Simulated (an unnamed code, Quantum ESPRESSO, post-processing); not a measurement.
# 1T-SnF2, 1 layer: capacitance across a vacuum gap, part 3 of 5

Wanted: the capacitance of 1T-SnF2, 1 layer by the effective screening medium.

Quantum ESPRESSO 7.5; plane-wave DFT, PBE, GBRV ultrasoft pseudopotentials; geometry by the unnamed code with PAW datasets.

So far. Step 3 (SCF with pw.x: charge -0.0184 e): Gauss's law asks for a slope of 180.95 q/A = -0.252 eV/Å in the gap; the run gives -0.253. Step 4 (SCF with pw.x: charge -0.0092 e): The electrode's potential over the Fermi level goes from 2.345 to 3.079 eV, the far face's from 3.799 to 3.808 eV.

### 5. Ground state

Input file q2.in:

```
&control
  prefix = 'q2'
  outdir = './out'
  pseudo_dir = './pseudo'
  calculation = 'scf'
  tprnfor = .true.
/
&system
  ibrav = 0
  nat = 3
  ntyp = 2
  ecutwfc = 40
  ecutrho = 200
  occupations = 'smearing'
  smearing = 'fd'
  degauss = 0.004
  assume_isolated = 'esm'
  esm_bc = 'bc3'
  tot_charge = 0.0
/
&electrons
  conv_thr = 1e-08
  mixing_beta = 0.4
  electron_maxstep = 120
  mixing_mode = 'local-TF'
  startingpot = 'file'
/
ATOMIC_SPECIES
  F   18.9984  f_pbe_v1.4.uspp.F.UPF
  Sn  118.7100  sn_pbe_v1.4.uspp.F.UPF
CELL_PARAMETERS angstrom
  3.90701133364571 -0.00000000000000 0.00000000000000
  -1.95350566682286 3.38357106781091 -0.00000000000000
  0.00000000000000 -0.00000000000000 18.27496372880000
ATOMIC_POSITIONS crystal
  F   0.666666666667 0.333333333333 0.056946664781
  Sn  0.000000000000 0.000000000000 0.109439643750
  F   0.333333333333 0.666666666667 0.161932018611
K_POINTS automatic
  36 36 1 0 0 0
```

Started as:

```console
cp -r out/q1.save out/q2.save
OMP_NUM_THREADS=1 mpirun -n 4 pw.x -nk 4 -in q2.in > q2.out
```

Output:

```text
[banner, memory and clock lines left out]
Program PWSCF v.7.5 starts
[...]
Message from routine setup:
[...]
number of electrons       =        28.00
     number of Kohn-Sham states=           18
     kinetic-energy cutoff     =      40.0000  Ry
     charge density cutoff     =     200.0000  Ry
[...]
number of k points=   127  Fermi-Dirac smearing, width (Ry)=  0.0040
[...]
Dense  grid:    77927 G-vectors     FFT dimensions: (  36,  36, 160)
[...]
The initial density is read from file :
[...]
negative rho (up, down):  2.442E-04 0.000E+00
     Starting wfcs are   17 randomized atomic wfcs +    1 random wfcs
[...]
negative rho (up, down):  1.776E-04 0.000E+00
[...]
estimated scf accuracy    <       0.00045929 Ry
[...]
negative rho (up, down):  1.227E-04 0.000E+00
[...]
estimated scf accuracy    <       0.00021954 Ry
[...]
negative rho (up, down):  1.264E-04 0.000E+00
[...]
estimated scf accuracy    <       0.00004404 Ry
[...]
negative rho (up, down):  1.276E-04 0.000E+00
[...]
estimated scf accuracy    <       0.00001211 Ry
[...]
negative rho (up, down):  1.193E-04 0.000E+00
[...]
estimated scf accuracy    <       0.00000508 Ry
[...]
negative rho (up, down):  1.248E-04 0.000E+00
[...]
estimated scf accuracy    <       0.00000154 Ry
[...]
negative rho (up, down):  1.359E-04 0.000E+00
[...]
estimated scf accuracy    <       0.00000120 Ry
[...]
negative rho (up, down):  1.578E-04 0.000E+00
[...]
estimated scf accuracy    <       0.00000036 Ry
[...]
negative rho (up, down):  2.063E-04 0.000E+00
[...]
estimated scf accuracy    <       0.00000014 Ry
[...]
negative rho (up, down):  2.191E-04 0.000E+00
[...]
estimated scf accuracy    <       0.00000008 Ry
[...]
negative rho (up, down):  2.485E-04 0.000E+00
[...]
estimated scf accuracy    <       0.00000005 Ry
[...]
negative rho (up, down):  2.528E-04 0.000E+00
[...]
the Fermi energy is    -4.8333 ev
!    total energy              =    -256.61745364 Ry
     estimated scf accuracy    <          6.9E-09 Ry
     smearing contrib. (-TS)   =      -0.00000000 Ry
     internal energy E=F+TS    =    -256.61745364 Ry
[...]
one-electron contribution =   -5368.76231354 Ry
     hartree contribution      =    2690.88292136 Ry
     xc contribution           =     -61.63647932 Ry
     ewald contribution        =    2482.89841786 Ry
     convergence has been achieved in  12 iterations
     negative rho (up, down):  2.528E-04 0.000E+00
[...]
Total force =     0.000691     Total SCF correction =     0.000087
[...]
```

This step gave:

| Quantity | Value |
| --- | --- |
| Fermi energy | -4.833 eV |
| vacuum line at the lower end of the cell, over the Fermi level | 4.834 eV |
| slope of the potential above | 6.18e-5 eV/Å |
| vacuum line at the upper end of the cell, over the Fermi level | 4.833 eV |

The run needed 12 iterations to bring the estimated error under 1e-08 Ry.

The electrode's potential over the Fermi level goes from 3.079 to 4.833 eV, the far face's from 3.808 to 4.834 eV. The neutral sheet has a gap, in which the smearing places the Fermi level.

### 6. SCF with pw.x: charge 0.0092 e

q3.in, as its differences from the input of step 5:

```diff
@@ -1,3 +1,3 @@
 &control
-  prefix = 'q2'
+  prefix = 'q3'
   outdir = './out'
@@ -18,3 +18,3 @@
   esm_bc = 'bc3'
-  tot_charge = 0.0
+  tot_charge = 0.0092
 /
```

Started as:

```console
cp -r out/q2.save out/q3.save
OMP_NUM_THREADS=1 mpirun -n 4 pw.x -nk 4 -in q3.in > q3.out
```

Output:

```text
[banner, memory and clock lines left out]
Program PWSCF v.7.5 starts
[...]
Message from routine setup:
[...]
number of electrons       =        27.99
     number of Kohn-Sham states=           18
     kinetic-energy cutoff     =      40.0000  Ry
     charge density cutoff     =     200.0000  Ry
[...]
number of k points=   127  Fermi-Dirac smearing, width (Ry)=  0.0040
[...]
Dense  grid:    77927 G-vectors     FFT dimensions: (  36,  36, 160)
[...]
The initial density is read from file :
[...]
negative rho (up, down):  2.527E-04 0.000E+00
     Starting wfcs are   17 randomized atomic wfcs +    1 random wfcs
[...]
negative rho (up, down):  2.088E-04 0.000E+00
[...]
estimated scf accuracy    <       0.00040456 Ry
[...]
negative rho (up, down):  1.805E-04 0.000E+00
[...]
estimated scf accuracy    <       0.00019764 Ry
[...]
negative rho (up, down):  1.927E-04 0.000E+00
[...]
estimated scf accuracy    <       0.00003658 Ry
[...]
negative rho (up, down):  1.869E-04 0.000E+00
[...]
estimated scf accuracy    <       0.00001163 Ry
[...]
negative rho (up, down):  1.616E-04 0.000E+00
[...]
estimated scf accuracy    <       0.00000443 Ry
[...]
negative rho (up, down):  1.631E-04 0.000E+00
[...]
estimated scf accuracy    <       0.00000080 Ry
[...]
negative rho (up, down):  1.768E-04 0.000E+00
[...]
estimated scf accuracy    <       0.00000083 Ry
[...]
negative rho (up, down):  1.862E-04 0.000E+00
[...]
estimated scf accuracy    <       0.00000019 Ry
[...]
negative rho (up, down):  2.125E-04 0.000E+00
[...]
estimated scf accuracy    <       0.00000009 Ry
[...]
negative rho (up, down):  2.219E-04 0.000E+00
[...]
estimated scf accuracy    <       0.00000006 Ry
[...]
negative rho (up, down):  2.527E-04 0.000E+00
[...]
estimated scf accuracy    <       0.00000002 Ry
[...]
negative rho (up, down):  2.529E-04 0.000E+00
[...]
estimated scf accuracy    <       0.00000001 Ry
[...]
negative rho (up, down):  2.554E-04 0.000E+00
[...]
the Fermi energy is    -6.7559 ev
!    total energy              =    -256.61316783 Ry
     estimated scf accuracy    <          4.3E-09 Ry
     smearing contrib. (-TS)   =      -0.00016699 Ry
     internal energy E=F+TS    =    -256.61300084 Ry
[...]
one-electron contribution =   -5367.26627462 Ry
     hartree contribution      =    2689.38453967 Ry
     xc contribution           =     -61.62968375 Ry
     ewald contribution        =    2482.89841786 Ry
     convergence has been achieved in  13 iterations
     negative rho (up, down):  2.554E-04 0.000E+00
[...]
Total force =     0.002386     Total SCF correction =     0.000263
[...]
```

Read from the output:

```
Fermi energy                                                   : -6.756 eV
vacuum line at the lower end of the cell, over the Fermi level : 6.024 eV
slope of the potential above                                   : 0.1265 eV/Å
vacuum line at the upper end of the cell, over the Fermi level : 6.756 eV
```

The electrode's potential over the Fermi level goes from 4.833 to 6.756 eV, the far face's from 4.834 to 6.024 eV. The neutral sheet has a gap, in which the smearing places the Fermi level.

### 7. SCF with pw.x: charge 0.0184 e

q4.in, as its differences from the input of step 6:

```diff
@@ -1,3 +1,3 @@
 &control
-  prefix = 'q3'
+  prefix = 'q4'
   outdir = './out'
@@ -18,3 +18,3 @@
   esm_bc = 'bc3'
-  tot_charge = 0.0092
+  tot_charge = 0.0184
 /
```

Started as:

```console
cp -r out/q3.save out/q4.save
OMP_NUM_THREADS=1 mpirun -n 4 pw.x -nk 4 -in q4.in > q4.out
```

Output:

```text
[banner, memory and clock lines left out]
Program PWSCF v.7.5 starts
[...]
Message from routine setup:
[...]
number of electrons       =        27.98
     number of Kohn-Sham states=           18
     kinetic-energy cutoff     =      40.0000  Ry
     charge density cutoff     =     200.0000  Ry
[...]
number of k points=   127  Fermi-Dirac smearing, width (Ry)=  0.0040
[...]
Dense  grid:    77927 G-vectors     FFT dimensions: (  36,  36, 160)
[...]
The initial density is read from file :
[...]
negative rho (up, down):  2.553E-04 0.000E+00
     Starting wfcs are   17 randomized atomic wfcs +    1 random wfcs
[...]
negative rho (up, down):  2.131E-04 0.000E+00
[...]
estimated scf accuracy    <       0.00040255 Ry
[...]
negative rho (up, down):  1.887E-04 0.000E+00
[...]
estimated scf accuracy    <       0.00019714 Ry
[...]
negative rho (up, down):  1.908E-04 0.000E+00
[...]
estimated scf accuracy    <       0.00003661 Ry
[...]
negative rho (up, down):  1.821E-04 0.000E+00
[...]
estimated scf accuracy    <       0.00001162 Ry
[...]
negative rho (up, down):  1.638E-04 0.000E+00
[...]
estimated scf accuracy    <       0.00000434 Ry
[...]
negative rho (up, down):  1.658E-04 0.000E+00
[...]
estimated scf accuracy    <       0.00000077 Ry
[...]
negative rho (up, down):  1.756E-04 0.000E+00
[...]
estimated scf accuracy    <       0.00000080 Ry
[...]
negative rho (up, down):  1.913E-04 0.000E+00
[...]
estimated scf accuracy    <       0.00000016 Ry
[...]
negative rho (up, down):  2.175E-04 0.000E+00
[...]
estimated scf accuracy    <       0.00000009 Ry
[...]
negative rho (up, down):  2.273E-04 0.000E+00
[...]
estimated scf accuracy    <       0.00000005 Ry
[...]
negative rho (up, down):  2.532E-04 0.000E+00
[...]
estimated scf accuracy    <       0.00000003 Ry
[...]
negative rho (up, down):  2.535E-04 0.000E+00
[...]
estimated scf accuracy    <       0.00000001 Ry
[...]
negative rho (up, down):  2.580E-04 0.000E+00
[...]
the Fermi energy is    -7.5225 ev
!    total energy              =    -256.60833858 Ry
     estimated scf accuracy    <          2.4E-09 Ry
     smearing contrib. (-TS)   =      -0.00028351 Ry
     internal energy E=F+TS    =    -256.60805508 Ry
[...]
one-electron contribution =   -5365.76867248 Ry
     hartree contribution      =    2687.88506691 Ry
     xc contribution           =     -61.62286737 Ry
     ewald contribution        =    2482.89841786 Ry
     convergence has been achieved in  13 iterations
     negative rho (up, down):  2.580E-04 0.000E+00
[...]
Total force =     0.004493     Total SCF correction =     0.000191
[...]
```

Numbers from this step:

* Fermi energy: -7.522 eV
* vacuum line at the lower end of the cell, over the Fermi level: 6.058 eV
* slope of the potential above: 0.2529 eV/Å
* vacuum line at the upper end of the cell, over the Fermi level: 7.523 eV

The electrode's potential over the Fermi level goes from 6.756 to 7.523 eV, the far face's from 6.024 to 6.058 eV.

### 8. SCF with pw.x: charge 0.0367 e

q5.in, as its differences from the input of step 7:

```diff
@@ -1,3 +1,3 @@
 &control
-  prefix = 'q4'
+  prefix = 'q5'
   outdir = './out'
@@ -18,3 +18,3 @@
   esm_bc = 'bc3'
-  tot_charge = 0.0184
+  tot_charge = 0.0367
 /
```

Started as:

```console
cp -r out/q4.save out/q5.save
OMP_NUM_THREADS=1 mpirun -n 4 pw.x -nk 4 -in q5.in > q5.out
```

Output:

```text
[banner, memory and clock lines left out]
Program PWSCF v.7.5 starts
[...]
Message from routine setup:
[...]
number of electrons       =        27.96
     number of Kohn-Sham states=           18
     kinetic-energy cutoff     =      40.0000  Ry
     charge density cutoff     =     200.0000  Ry
[...]
number of k points=   127  Fermi-Dirac smearing, width (Ry)=  0.0040
[...]
Dense  grid:    77927 G-vectors     FFT dimensions: (  36,  36, 160)
[...]
The initial density is read from file :
[...]
negative rho (up, down):  2.578E-04 0.000E+00
     Starting wfcs are   17 randomized atomic wfcs +    1 random wfcs
[...]
negative rho (up, down):  1.849E-04 0.000E+00
[...]
estimated scf accuracy    <       0.00150200 Ry
[...]
negative rho (up, down):  2.004E-04 0.000E+00
[...]
estimated scf accuracy    <       0.00075361 Ry
[...]
negative rho (up, down):  2.522E-04 0.000E+00
[...]
estimated scf accuracy    <       0.00012970 Ry
[...]
negative rho (up, down):  2.239E-04 0.000E+00
[...]
estimated scf accuracy    <       0.00003263 Ry
[...]
negative rho (up, down):  1.574E-04 0.000E+00
[...]
estimated scf accuracy    <       0.00001546 Ry
[...]
negative rho (up, down):  1.354E-04 0.000E+00
[...]
estimated scf accuracy    <       0.00000565 Ry
[...]
negative rho (up, down):  1.229E-04 0.000E+00
[...]
estimated scf accuracy    <       0.00000274 Ry
[...]
negative rho (up, down):  1.372E-04 0.000E+00
[...]
estimated scf accuracy    <       0.00000108 Ry
[...]
negative rho (up, down):  1.907E-04 0.000E+00
[...]
estimated scf accuracy    <       0.00000029 Ry
[...]
negative rho (up, down):  2.160E-04 0.000E+00
[...]
estimated scf accuracy    <       0.00000028 Ry
[...]
negative rho (up, down):  2.547E-04 0.000E+00
[...]
estimated scf accuracy    <       0.00000013 Ry
[...]
negative rho (up, down):  2.509E-04 0.000E+00
[...]
estimated scf accuracy    <       0.00000004 Ry
[...]
negative rho (up, down):  2.627E-04 0.000E+00
[...]
the Fermi energy is    -9.0134 ev
!    total energy              =    -256.59721472 Ry
     estimated scf accuracy    <          1.0E-08 Ry
     smearing contrib. (-TS)   =      -0.00046639 Ry
     internal energy E=F+TS    =    -256.59674834 Ry
[...]
one-electron contribution =   -5362.78252077 Ry
     hartree contribution      =    2684.89668406 Ry
     xc contribution           =     -61.60932949 Ry
     ewald contribution        =    2482.89841786 Ry
     convergence has been achieved in  13 iterations
     negative rho (up, down):  2.627E-04 0.000E+00
[...]
Total force =     0.008654     Total SCF correction =     0.000363
[...]
```

This step gave:

* Fermi energy: -9.013 eV
* vacuum line at the lower end of the cell, over the Fermi level: 6.088 eV
* slope of the potential above: 0.5044 eV/Å
* vacuum line at the upper end of the cell, over the Fermi level: 9.015 eV

The electrode's potential over the Fermi level goes from 7.523 to 9.015 eV, the far face's from 6.058 to 6.088 eV.

Gauss's law asks for a slope of 180.95 q/A = 0.502 eV/Å in the gap; the run gives 0.504.

Each curve counts from the Fermi level of its own run.

The runs together. Potential energy against z:

| z (Å) | potential at -0.0184 e (eV) | potential at -0.0092 e (eV) | potential at 0 e (eV) | potential at 0.0092 e (eV) | potential at 0.0184 e (eV) | potential at 0.0367 e (eV) |
| --- | --- | --- | --- | --- | --- | --- |
| -9 | 3.80 | 3.81 | 4.83 | 6.02 | 6.06 | 6.09 |
| -8 | 3.80 | 3.81 | 4.83 | 6.02 | 6.06 | 6.09 |
| -7 | 3.80 | 3.81 | 4.83 | 6.02 | 6.06 | 6.09 |
| -6 | 3.80 | 3.81 | 4.83 | 6.02 | 6.06 | 6.09 |
| -5 | 3.80 | 3.81 | 4.83 | 6.02 | 6.06 | 6.09 |
| -4 | 3.80 | 3.81 | 4.83 | 6.02 | 6.06 | 6.09 |
| -3 | 3.80 | 3.81 | 4.83 | 6.02 | 6.06 | 6.09 |
| -2 | 3.80 | 3.81 | 4.83 | 6.02 | 6.06 | 6.09 |
| -1 | 3.78 | 3.79 | 4.82 | 6.01 | 6.05 | 6.07 |
| 0 | 3.43 | 3.44 | 4.47 | 5.66 | 5.69 | 5.72 |
| 1 | -5.44 | -5.42 | -4.38 | -3.19 | -3.16 | -3.13 |
| 2 | -11.9 | -11.8 | -10.8 | -9.60 | -9.56 | -9.52 |
| 3 | -5.47 | -5.43 | -4.38 | -3.17 | -3.11 | -3.05 |
| 4 | 3.24 | 3.34 | 4.46 | 5.75 | 5.88 | 6.10 |
| 5 | 3.37 | 3.59 | 4.82 | 6.22 | 6.47 | 6.92 |
| 6 | 3.13 | 3.47 | 4.83 | 6.36 | 6.73 | 7.44 |
| 7 | 2.88 | 3.35 | 4.83 | 6.49 | 6.98 | 7.94 |
| 8 | 2.63 | 3.22 | 4.83 | 6.61 | 7.23 | 8.44 |
| 9 | 2.38 | 3.10 | 4.83 | 6.74 | 7.49 | 8.95 |

### 9. Potential against charge, and the capacitance

Table of electrode's potential less the Fermi level by charge of the slab:

| charge of the slab (1e13 e/cm²) | electrode's potential less the Fermi level (eV) |
| --- | --- |
| -1.39 | 2.35 |
| -0.70 | 3.08 |
| 0.00 | 4.83 |
| 0.70 | 6.76 |
| 1.39 | 7.52 |
| 2.78 | 9.01 |

Slopes between neighbouring charges; a slope that includes zero charge spans the gap. Differential capacitance against charge of the slab:

| charge of the slab (1e13 e/cm²) | differential capacitance (μF/cm²) |
| --- | --- |
| -1.04 | 1.52 |
| -0.35 | 0.636 |
| 0.35 | 0.580 |
| 1.04 | 1.45 |
| 2.08 | 1.49 |

(Continued in part 4 of 5.)

[Logs are printed without paths, hosts, clocks, repeated set-up lines and the standing remarks that a program may print on its own settings, such as how far it seeks lower states.]

[Hosts, paths, dates, database ids (printed as entryN), source tags and the programs' standing remarks are cut or masked in the printed files.]

[Maps of the electrostatic potential energy from the unnamed code leave out the sawtooth potential of an applied field or a dipole correction, so their vacuum need not be flat; planar profiles and work functions include it.]
